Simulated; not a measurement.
# Fe/AlN/Fe: point defects in the barrier, part 2 of 11

The clean Fe/AlN/Fe junction against two with a defect, one in every cell. Both electrodes are Fe bcc(001) sqrt2 x sqrt2; the barrier is AlN rock salt(001) sqrt2 x sqrt2 (non-polar). In the first transport cell, after relaxation, the nearest pair of electrode and barrier is Fe–N at 2.54 Å, at a slant, at the lower face and Fe–N at 2.54 Å, at a slant, at the upper one. The defect repeats every 4.1 Å in its plane, so the defects form a dense ordered sheet. All share a net of side 4.07 Å, which strains the lower electrode by +1.7 % and the barrier by +0.0 %, against typed lattice constants near PBE's. The first steps treat the bulk electrodes alone.

PBE DFT, plane waves, PAW files (the session's first sound run).

So far: The structure; Layer spacing of the electrode.

### 3. Relaxation, 32 atoms

System of this step: Fe/AlN/Fe. The cell holds 32 atoms: 16 Fe, 8 N and 8 Al. Cell: a = 4.070 Å, b = 4.070 Å, c = 34.777 Å, α = 90.0°, β = 90.0°, γ = 90.0°. Vacuum lies along c.

The starting distances are typed guesses, too rough for a quantity that is exponential in distance. A short slab in vacuum serves: only the barrier and the layers next to it are taken over, and later cells can add or drop layers in the barrier's middle. The dipole correction removes the field that unlike faces would set up across the vacuum.

The input, input.yaml:

```yaml
crystal:
  lattice:
    - [4.07, 0.0, 0.0]
    - [0.0, 4.07, 0.0]
    - [0.0, 0.0, 34.7772487204]
  atoms:
    - { symbol: Fe, position: [0.5, 0.0, 0.2300354483], spin: 2.4 }
    - { symbol: Fe, position: [0.0, 0.5, 0.2300354483], spin: 2.4 }
    - { symbol: Fe, position: [0.0, 0.0, 0.2702406526], spin: 2.4 }
    - { symbol: Fe, position: [0.5, 0.5, 0.2702406526], spin: 2.4 }
    - { symbol: Fe, position: [0.5, 0.0, 0.3104458569], spin: 2.4 }
    - { symbol: Fe, position: [0.0, 0.5, 0.3104458569], spin: 2.4 }
    - { symbol: Fe, position: [0.0, 0.0, 0.3506510612], spin: 2.4 }
    - { symbol: Fe, position: [0.5, 0.5, 0.3506510612], spin: 2.4 }
    - { symbol: "N", position: [0.25, 0.25, 0.4122270993] }
    - { symbol: "N", position: [0.75, 0.75, 0.4122270993] }
    - { symbol: Al, position: [0.75, 0.25, 0.4122270993] }
    - { symbol: Al, position: [0.25, 0.75, 0.4122270993] }
    - { symbol: "N", position: [0.75, 0.25, 0.4707423664] }
    - { symbol: "N", position: [0.25, 0.75, 0.4707423664] }
    - { symbol: Al, position: [0.25, 0.25, 0.4707423664] }
    - { symbol: Al, position: [0.75, 0.75, 0.4707423664] }
    - { symbol: "N", position: [0.25, 0.25, 0.5292576336] }
    - { symbol: "N", position: [0.75, 0.75, 0.5292576336] }
    - { symbol: Al, position: [0.75, 0.25, 0.5292576336] }
    - { symbol: Al, position: [0.25, 0.75, 0.5292576336] }
    - { symbol: "N", position: [0.75, 0.25, 0.5877729007] }
    - { symbol: "N", position: [0.25, 0.75, 0.5877729007] }
    - { symbol: Al, position: [0.25, 0.25, 0.5877729007] }
    - { symbol: Al, position: [0.75, 0.75, 0.5877729007] }
    - { symbol: Fe, position: [0.0, 0.5, 0.6493489388], spin: 2.4 }
    - { symbol: Fe, position: [0.5, 0.0, 0.6493489388], spin: 2.4 }
    - { symbol: Fe, position: [0.5, 0.5, 0.6895541431], spin: 2.4 }
    - { symbol: Fe, position: [0.0, 0.0, 0.6895541431], spin: 2.4 }
    - { symbol: Fe, position: [0.0, 0.5, 0.7297593474], spin: 2.4 }
    - { symbol: Fe, position: [0.5, 0.0, 0.7297593474], spin: 2.4 }
    - { symbol: Fe, position: [0.5, 0.5, 0.7699645517], spin: 2.4 }
    - { symbol: Fe, position: [0.0, 0.0, 0.7699645517], spin: 2.4 }
magnetization:
  spin_polarized: true
kpoints:
  mp_grid: { grid: [6, 6, 1] }
scf:
  occupations: { method: fermi_dirac, width: 0.1 }
  max_iter: 150
hamiltonian:
  xc: pbe
efield:
  axis: 3
  dipole_correction: true
relax:
  f_tol: 0.04
  max_steps: 60
output:
  forces: true
```

Launch:

```console
$ dft run input.yaml --threads 8 --pin off --max-ram 40960MiB --backend cuda --events-out ev --progress --plain --runs-dir out --max-vram 78GiB
```

Numbers of over 12 decimals in the logs are rounded to 6 here.

Log:

```text
[...]
Crystal: 32 atoms, lattice volume = 576.082 Å³
Basis set: ecut = 420 eV, 11277 PW (Γ), exchange–correlation on 60×60×480 points (8 copies of the dense FFT grid, shifted against one another)
Bands: 216, of which v1, the nominal top of the filled ones, is band 160 counted from 1 (159 counted from 0)
Symmetry: 8 space group operations
k-points: 13 of 36
[...]
Starting moments: Σ|m| = 38.4 μB on 16 of 32 sites
[...]
SCF iter   1: F=—  HF=-79077.963350 eV  |F-HF|=—  |Δ(HF+E_count)|=         —  Δρ=6.10e-2 (↑4.55e-2 ↓6.10e-2)  dr2=1.10e2  dr2_m=2.90e0  M=38.042 μB ∫|m|=38.782 μB  β_m=1.00  ethr=3.10e-3  p=0.000 e·Å  D=1.12e-13 V/Å  ΔV_dip=-0.00 eV  dr2_dipole=1.30e-6  V_vac-E_F(+/−)=7.66/7.66 eV  ⟨swp⟩=8.0  Hψ=25964  notcnv=0  defer=254
[...]
efield: sawtooth ramp at fractional position 0.9500 (placed from the atoms, in the widest stretch of the axis that holds none; the zero of the levels goes with the place), width 0.1000; the density the first Hamiltonian is built on has a dipole p = 0.000 e·Å; the dipole correction subtracts the counter field D = 1.12e-13 V/Å, which shifts the + side's vacuum level by -0.00 eV against the − side's; the planar-averaged density in the ramp window peaks in size at 1.6e-5 e/Å³
[...]
spin=Collinear: LDOS preconditioning applied to the charge; magnetization (m = ρ↑ − ρ↓) channel mixes plain (no charge-response kernel on spin).
SCF iter   2: F=—  HF=-79062.953811 eV  |F-HF|=—  |Δ(HF+E_count)|=    1.50e1  Δρ=2.20e-2 (↑1.84e-2 ↓2.20e-2)  dr2=3.29e1  dr2_m=3.53e-1  M=38.618 μB ∫|m|=40.252 μB  β_m=0.38  ethr=3.10e-3  p=0.000 e·Å  D=8.78e-5 V/Å  ΔV_dip=-0.00 eV  dr2_dipole=4.22e-4  V_vac-E_F(+/−)=6.07/6.08 eV  ⟨swp⟩=2.9  Hψ=10734  notcnv=0  defer=551
density mixer auto → msr1: a metal under ldos (density of states about μ 2.04 of a free-electron gas's, 162 screened modes)
[...]
SCF 1 converged in 12 iterations: F = -79067.784435 eV  dr2 = 1.03e-5
[...]
relax step   1: F+E_penalty+E_count = -79067.78443481 eV  Δ(F+E_penalty+E_count) = +0.000e0 eV  max|allowed force component| = 4.203e-1 eV/Å  Δτ_max = 0.0000 Å  (12 SCF iters, dr2 threshold 4.00e-5 eV, accepted)
[...]
SCF 2 converged in 9 iterations: F = -79067.831183 eV  dr2 = 4.67e-6
[...]
relax step   2: F+E_penalty+E_count = -79067.83118338 eV  Δ(F+E_penalty+E_count) = -4.675e-2 eV  max|allowed force component| = 2.297e-1 eV/Å  Δτ_max = 0.0169 Å  (9 SCF iters, dr2 threshold 1.10e-5 eV, accepted)
[...]
SCF 3 converged in 9 iterations: F = -79067.848776 eV  dr2 = 8.50e-7
relax step   3: F+E_penalty+E_count = -79067.84877554 eV  Δ(F+E_penalty+E_count) = -1.759e-2 eV  max|allowed force component| = 3.823e-2 eV/Å  Δτ_max = 0.0268 Å  (9 SCF iters, dr2 threshold 3.30e-6 eV, accepted)
[...]
SCF 4 converged in 4 iterations: F = -79067.848776 eV  dr2 = 6.83e-9
relax step   4: F+E_penalty+E_count = -79067.84877628 eV  Δ(F+E_penalty+E_count) = -7.394e-7 eV  max|allowed force component| = 3.827e-2 eV/Å  Δτ_max = 0.0000 Å  (4 SCF iters, accepted)
[...]
SCF converged after 4 iterations
[...]
E_local      = -445257.652372  (includes V_loc(G=0)·N_el)
  E_nonlocal   = 3981.227942
  E_hartree    = 218189.646726
  E_xc         = -2684.269663
  E_vxc        = -3270.827311  (∫ρ·V_xc dr)
  E_paw        = -26648.393197  (= ΣΔE_a)
  E_vpaw       = -5013.643436  (= ΣTr[D̂ρ^β])
  E_aug_tail   = 0.014002  (compensation charges beyond the density's cutoff)
  E_efield     = 0.000000  (sawtooth field / dipole correction)
  E_vefield    = -0.000000  (∫n·V_field dr)
  E_ewald      = 166494.888576
  E_smearing   = -0.651598  (= −TS)
  E_closure    = 0.000000  (closes the sum)
  Σ components = -79067.848776   (vs F -79067.848776, Δ=0.00e0)
--- Forces (eV/Å), atoms counted from 1 ---
  atom   1  Fe    -0.00000000    -0.00000000    -0.00412807
  atom   2  Fe    -0.00000000    -0.00000000    -0.00412807
  atom   3  Fe     0.00000000    -0.00000000     0.00238843
  atom   4  Fe     0.00000000    -0.00000000     0.00238843
  atom   5  Fe     0.00000000    -0.00000000     0.02248330
  atom   6  Fe     0.00000000    -0.00000000     0.02248330
  atom   7  Fe    -0.00000000    -0.00000000    -0.00408608
  atom   8  Fe    -0.00000000    -0.00000000    -0.00408608
  atom   9  N     -0.00000000     0.00000000    -0.00218534
  atom  10  N     -0.00000000     0.00000000    -0.00218534
  atom  11  Al    -0.00000000     0.00000000    -0.03827354
  atom  12  Al    -0.00000000     0.00000000    -0.03827354
  atom  13  N      0.00000000    -0.00000000     0.02087910
  atom  14  N      0.00000000    -0.00000000     0.02087910
  atom  15  Al     0.00000000     0.00000000     0.00468941
  atom  16  Al     0.00000000     0.00000000     0.00468941
  atom  17  N     -0.00000000     0.00000000    -0.02087216
  atom  18  N     -0.00000000     0.00000000    -0.02087216
  atom  19  Al    -0.00000000     0.00000000    -0.00468723
  atom  20  Al    -0.00000000     0.00000000    -0.00468723
  atom  21  N      0.00000000     0.00000000     0.00216018
  atom  22  N      0.00000000     0.00000000     0.00216018
  atom  23  Al     0.00000000     0.00000000     0.03826079
  atom  24  Al     0.00000000     0.00000000     0.03826079
  atom  25  Fe     0.00000000     0.00000000     0.00399909
  atom  26  Fe     0.00000000     0.00000000     0.00399909
  atom  27  Fe    -0.00000000     0.00000000    -0.02262597
  atom  28  Fe    -0.00000000     0.00000000    -0.02262597
  atom  29  Fe    -0.00000000    -0.00000000    -0.00227070
  atom  30  Fe    -0.00000000    -0.00000000    -0.00227070
  atom  31  Fe     0.00000000    -0.00000000     0.00426653
  atom  32  Fe     0.00000000    -0.00000000     0.00426653
  max |Σ_I F_I| component: 4.49e-6 eV/Å
--- Relaxed structure (4 steps of the walk, 4 accepted, 0 SCFs on fresh bases) ---
  F+E_penalty+E_count = -79067.84877628 eV   max|allowed force component| = 3.827e-2 eV/Å
  atoms:
    - { symbol: Fe, position: [0.5, 0, 0.231292] }
    - { symbol: Fe, position: [1.7877028069008e-18, 0.5, 0.231292] }
    - { symbol: Fe, position: [-5.373649737657321e-19, 0, 0.269863] }
    - { symbol: Fe, position: [0.5, 0.5, 0.269863] }
    - { symbol: Fe, position: [0.5, 0, 0.310934] }
    - { symbol: Fe, position: [6.948905302651469e-19, 0.5, 0.310934] }
    - { symbol: Fe, position: [8.352852959150712e-19, 0, 0.351238] }
    - { symbol: Fe, position: [0.5, 0.5, 0.351238] }
    - { symbol: N, position: [0.25, 0.25, 0.411520] }
    - { symbol: N, position: [0.750000, 0.750000, 0.411520] }
    - { symbol: Al, position: [0.750000, 0.25, 0.412399] }
    - { symbol: Al, position: [0.25, 0.750000, 0.412399] }
    - { symbol: N, position: [0.750000, 0.25, 0.470786] }
    - { symbol: N, position: [0.25, 0.750000, 0.470786] }
    - { symbol: Al, position: [0.25, 0.25, 0.470604] }
    - { symbol: Al, position: [0.750000, 0.750000, 0.470604] }
    - { symbol: N, position: [0.25, 0.25, 0.529214] }
    - { symbol: N, position: [0.750000, 0.750000, 0.529214] }
    - { symbol: Al, position: [0.750000, 0.25, 0.529396] }
    - { symbol: Al, position: [0.25, 0.750000, 0.529396] }
    - { symbol: N, position: [0.750000, 0.25, 0.588481] }
    - { symbol: N, position: [0.25, 0.750000, 0.588481] }
    - { symbol: Al, position: [0.25, 0.25, 0.587601] }
    - { symbol: Al, position: [0.750000, 0.750000, 0.587601] }
    - { symbol: Fe, position: [-8.346037985581628e-19, 0.5, 0.648762] }
    - { symbol: Fe, position: [0.5, 0, 0.648762] }
    - { symbol: Fe, position: [0.5, 0.5, 0.689066] }
    - { symbol: Fe, position: [-6.9521890889110095e-19, 0, 0.689066] }
    - { symbol: Fe, position: [5.357402375066798e-19, 0.5, 0.730136] }
    - { symbol: Fe, position: [0.5, 0, 0.730136] }
    - { symbol: Fe, position: [0.5, 0.5, 0.768706] }
    - { symbol: Fe, position: [-1.790200589461736e-18, 0, 0.768706] }
```

Run time: 19 s. Hardware: 1 × NVIDIA GB200 with 8 threads of Arm Neoverse V2, shared host; peak memory 1.4 GiB.

The steps of the relaxation:

```csv
step,energy less that of the first step (eV),largest force component (eV/Å)
1,0.0000,0.4203
2,-0.0467,0.2297
3,-0.0643,0.0382
4,-0.0643,0.0383
```

Forces are held to the 8 operations that the run works with; a distortion that breaks them can't arise in this run.

The atoms that moved most (Å):

| atom | dx | dy | dz | length |
| --- | --- | --- | --- | --- |
| Fe32 | 0.000 | 0.000 | -0.044 | 0.044 |
| Fe31 | 0.000 | 0.000 | -0.044 | 0.044 |
| Fe1 | 0.000 | 0.000 | 0.044 | 0.044 |
| Fe2 | 0.000 | 0.000 | 0.044 | 0.044 |
| N22 | 0.000 | 0.000 | 0.025 | 0.025 |
| N21 | 0.000 | 0.000 | 0.025 | 0.025 |
| N9 | 0.000 | 0.000 | -0.025 | 0.025 |
| N10 | 0.000 | 0.000 | -0.025 | 0.025 |

Numbers from this step:

| Quantity | Value |
| --- | --- |
| free energy | -79067.8488 eV |
| Fermi energy | 7.204 eV |
| magnetization | 40.85 μB |
| absolute magnetization | 43.49 μB |
| work function, upper face | 3.823 eV |
| work function, lower face | 3.823 eV |
| dipole moment | -2.91e-5 e·Å |
| dipole field | -9.13e-6 V/Å |

The largest force component on a free atom ends at 0.038 eV/Å. The work functions of the outer faces are 3.82 and 3.82 eV.

(Part 2 of 11 ends here.)

[Logs are printed without paths, hosts, clocks, repeated set-up lines and the standing remarks that a program may print on its own settings, such as how far it seeks lower states.]

[Hosts, paths, dates, database ids (printed as entryN), source tags and the programs' standing remarks are cut or masked in the printed files.]
